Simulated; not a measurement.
# One crystal, many levels of theory: InP (honeycomb monolayer), part 2 of 2

Aim: the gap of InP (honeycomb monolayer) at several levels of theory on one structure, with the time that each takes.

Density functionals, hybrids and G0W0, plane waves, PAW. Known limits of the many-body steps: finite bands, screening cutoff and k mesh; no spin-orbit coupling in G0W0; d shells not analysed; screening cutoff under 40 eV in some runs.

So far. Step 6 (PBE0 on the 3×3×1 mesh): Over mesh and listed points the gap is 2.798 eV, from k = (0.333, 0.333, 0.000) to k = Γ. The least direct gap found is 3.014 eV, at k = Γ. PBE0 against HSE06: 2.798 − 2.084 = +0.714 eV, with the same mesh, files and cutoff, and both edges at the same k points. The program's warnings for this run: xc potential rough in thin density.

In doubt: masses and optical values from hybrid runs of this build are listed as unsure (step 8), which bears on the screening that GW takes from such a start.

## 8. G0W0@HSE06, 6×6×1 mesh, 328 empty bands, screening to 54 eV, PAW set soft_1 files

This step: G0W0 on HSE06, plane waves, PAW; PAW set soft_1.

input.yaml reads:

```yaml
crystal:
  lattice:
    - [4.1722798442, 0.0, 0.0]
    - [-2.0861399221, 3.6133003367, 0.0]
    - [0.0, 0.0, 24.2]
  atoms:
    - { symbol: In, position: [0.3333333333, 0.6666666667, 0.4901038385] }
    - { symbol: P, position: [0.6666666667, 0.3333333333, 0.5098961615] }
  periodic: [true, true, false]
kpoints:
  mp_grid: { grid: [6, 6, 1] }
hamiltonian:
  xc: hse06
  pseudopotentials: { kind: paw, paw: { folder: soft_1 } }
scf:
  occupations: { method: fixed }
gw:
  n_empty_bands: 328
  ecut_chi: 54.0
  qp_bands: [v2, c2]
  qp_kpoints: band_edges
  screening: { model: contour_deformation }
```

Run with:

```sh
$ dft run input.yaml --threads 8 --pin off --max-ram 17510MiB --backend cpu --events-out ev --progress --plain --runs-dir out
```

Numbers of over 12 decimals in the logs are rounded to 6 here.

Log:

```text
[...]
Crystal: 2 atoms, lattice volume = 364.832 Å³
Basis set: ecut = 420 eV, 7035 PW (Γ)
Bands: 13, of which v1, the nominal top of the filled ones, is band 9 counted from 1 (8 counted from 0)
Symmetry: 6 space group operations
[...]
k-points: 7 of 36 (time reversal used)
[...]
1    10     -2.3786    -7.9561    -2.8960   -11.4195  0.7652    -1.8012    -1.8113  root
     1    11     -1.1376    -4.0546    -2.3295    -6.7582  0.8048    -0.7594    -0.7635  root
[...]
6     8     -8.7561   -15.0891     2.1186   -12.7170  0.6932    -9.0129    -9.0096  root
     6     9     -5.5671   -14.3861     1.3347   -12.7179  0.7320    -5.9040    -5.9006  root
     6    10     -2.6526    -5.9318    -2.8772    -9.2557  0.7666    -2.1998    -2.2059  root
     6    11      0.5741    -3.3281    -2.8951    -6.4652  0.7624     0.8179     0.8161  root
[key lines of the parts left out:]
Free energy (F): -6357.603330 eV
Fermi energy:    -5.567052 eV
```

Run time: 3.2 min. Hardware: 8 threads of Arm Neoverse V1, shared host; peak memory 2.2 GiB; 24 min of CPU time.

Numbers from this step:

```yaml
bands_summed: 337
plane_waves_in_the_screening_matrix: 347
g0w0_gap_over_the_corrected_points: 3.006 eV
k_of_the_valence_top: 0.3333, 0.3333, 0
k_of_the_conduction_bottom: 0, 0, 0
starting_gap_on_the_mesh: 2.052 eV
z_at_the_valence_top: 0.7320
z_at_the_conduction_bottom: 0.7738
least_direct_g0w0_gap_over_the_corrected_points: 3.053 eV
```

Over 6 of 7 irreducible mesh points the G0W0 gap is 3.006 eV, from k = (0.333, 0.333, 0.000) to k = Γ. The HSE06 gap of this run on the mesh is 2.052 eV. The two states that bound the G0W0 gap lie that far apart at the start, so the correction of the gap is 3.006 − 2.052 = +0.954 eV. G0W0@HSE06 against G0W0@PBEsol with 337 bands (a further run, in the table below): 3.006 − 2.285 = +0.721 eV, with the same mesh, files and cutoffs, and both edges at the same k points.

## 9. Gap and time by level

Each gap is the least one over the points named; times are wall times on shared hosts, not benchmarks. A G0W0 time includes the run's own self-consistent start. Runs with listed points see these and the mesh alone, so an edge that moves elsewhere is missed. Rows marked * are further runs, not shown as steps, whose inputs differ from the G0W0 step on the same start in the columns given; solver thresholds can differ too.

```csv
level,mesh,"files, cutoff","bands summed, screening",points,gap (eV),valence top,conduction bottom,least direct gap (eV),time
PBEsol,6×6×1,"soft_1 PAW, 420 eV",-,mesh and path,1.164,"(0.333, 0.333, 0.000)",Γ,1.341,1.9 s
PBEsol+SOC,6×6×1,"soft_1 PAW, 420 eV",-,mesh and path,1.157,"(0.333, 0.333, 0.000)",Γ,1.290,9.4 s
r2SCAN,6×6×1,"soft_1 PAW, 500 eV",-,mesh and listed points,1.657,"(0.333, 0.333, 0.000)",Γ,1.807,2.9 s
HSE06,3×3×1,"soft_1 PAW, 420 eV",-,mesh and listed points,2.084,"(0.333, 0.333, 0.000)",Γ,2.296,9.1 s
PBE0,3×3×1,"soft_1 PAW, 420 eV",-,mesh and listed points,2.798,"(0.333, 0.333, 0.000)",Γ,3.014,8.8 s
G0W0@PBEsol*,6×6×1,"soft_1 PAW, 420 eV","125, 27 eV",6 of 7 irreducible mesh points,2.280,Γ,Γ,2.280,13 s
G0W0@PBEsol*,6×6×1,"soft_1 PAW, 420 eV","337, 54 eV",6 of 7 irreducible mesh points,2.285,"(0.333, 0.333, 0.000)",Γ,2.359,64 s
G0W0@PBEsol,6×6×1,"soft_1 PAW, 420 eV","716, 90 eV",6 of 7 irreducible mesh points,2.260,"(0.333, 0.333, 0.000)",Γ,2.396,5.5 min
G0W0@PBEsol*,3×3×1,"soft_1 PAW, 420 eV","337, 54 eV",all 3 irreducible mesh points,1.882,"(0.333, 0.333, 0.000)",Γ,1.973,19 s
G0W0@HSE06,6×6×1,"soft_1 PAW, 420 eV","337, 54 eV",6 of 7 irreducible mesh points,3.006,"(0.333, 0.333, 0.000)",Γ,3.053,3.2 min
```

## 10. Outcome

| Property | Result |
| --- | --- |
| PBEsol, over mesh and path | 1.164 eV |
| PBEsol+SOC, over mesh and path | 1.157 eV |
| r2SCAN, over mesh and listed points | 1.657 eV |
| HSE06, over mesh and listed points | 2.084 eV |
| PBE0, over mesh and listed points | 2.798 eV |
| G0W0@PBEsol (716 bands, 6×6×1), over 6 of 7 irreducible mesh points | 2.260 eV |
| G0W0@HSE06, over 6 of 7 irreducible mesh points | 3.006 eV |
| known limits | finite bands, screening cutoff and k mesh; no spin-orbit coupling in G0W0; d shells not analysed; screening cutoff under 40 eV in some runs |

What this shows: The rows run from 1.157 eV (PBEsol+SOC) to 3.006 eV (G0W0@HSE06). They differ in mesh, plane-wave cutoff, bands and screening cutoff of G0W0 and the points over which the gap was sought as well as in level, so only pairs that share these are like for like. PBEsol+SOC against PBEsol: 1.157 − 1.164 = −0.007 eV, with the same mesh, set of files (read in its fully relativistic form for the spin-orbit run) and cutoff, and both edges at the same k points. PBE0 against HSE06: 2.798 − 2.084 = +0.714 eV, with the same mesh, files and cutoff, and both edges at the same k points. G0W0@HSE06 against G0W0@PBEsol with 337 bands: 3.006 − 2.285 = +0.721 eV, with the same mesh, files and cutoffs, and both edges at the same k points. G0W0@PBEsol (716 bands, 6×6×1) moves the gap of its own start on the mesh by 2.260 − 1.164 = +1.096 eV, between the same two levels. Both edges that PBEsol shows over mesh and path lie at k points where levels were corrected. Levels at other points were not corrected, so a lower G0W0 gap elsewhere in the zone is not ruled out. G0W0@HSE06 moves the gap of its own start on the mesh by 3.006 − 2.052 = +0.954 eV, between the same two levels. Both edges that HSE06 shows over mesh and listed points lie at k points where levels were corrected. Levels at other points were not corrected, so a lower G0W0 gap elsewhere in the zone is not ruled out. What spin-orbit coupling does to the G0W0 levels was not computed, so no sum with the G0W0 gap is formed. For G0W0@PBEsol: from 125 bands and 27 eV to 716 bands and 90 eV the gap moves by 2.260 − 2.280 = −0.020 eV (rung by rung 2.280, 2.285, 2.260 eV); bands and screening cutoff rise together, so their parts are not told apart. The states that bound the gap change along the series, so no limit is drawn and it is not known. The other G0W0 rows are shown at one basis each (337 bands), so their distance from the limit is not known here. With the 3×3×1 mesh in place of the 6×6×1 mesh and all else as in the G0W0@PBEsol row with 337 bands, the gap differs by 1.882 − 2.285 = −0.403 eV, and that of the start by 1.140 − 1.164 = −0.024 eV. The G0W0 runs are scalar-relativistic. One-shot GW is known to converge slowly in bands for compounds with shallow d shells. The cell holds In; the filling of the d shell and its place against the gap were not analysed here. G0W0 is shown with one set of atomic data (soft_1 PAW), so the error from the files is not known here. A screening cutoff under 40 eV is crude: G0W0@PBEsol with 125 bands at 27 eV. Failed or unusable runs of this series, left out of the table: G0W0@PBEsol (6×6×1 mesh, soft_1 PAW files, 420 eV, 1299 empty bands) reached its time limit after 25 min.

[Paths, hosts, dates, memory and timing lines, banners, echoed tables and standing remarks are left out of the program output.]

[Logs are printed without paths, hosts, clocks, repeated set-up lines and the standing remarks that a program may print on its own settings, such as how far it seeks lower states.]

[Runs of the session that timed out or met a known fault of the program may be left out.]

[Cells called generated may have been cut or substituted from an entry of the Crystallography Open Database or the Materials Project.]

[Hosts, paths, dates, database ids (printed as entryN), source tags and the programs' standing remarks are cut or masked in the printed files.]
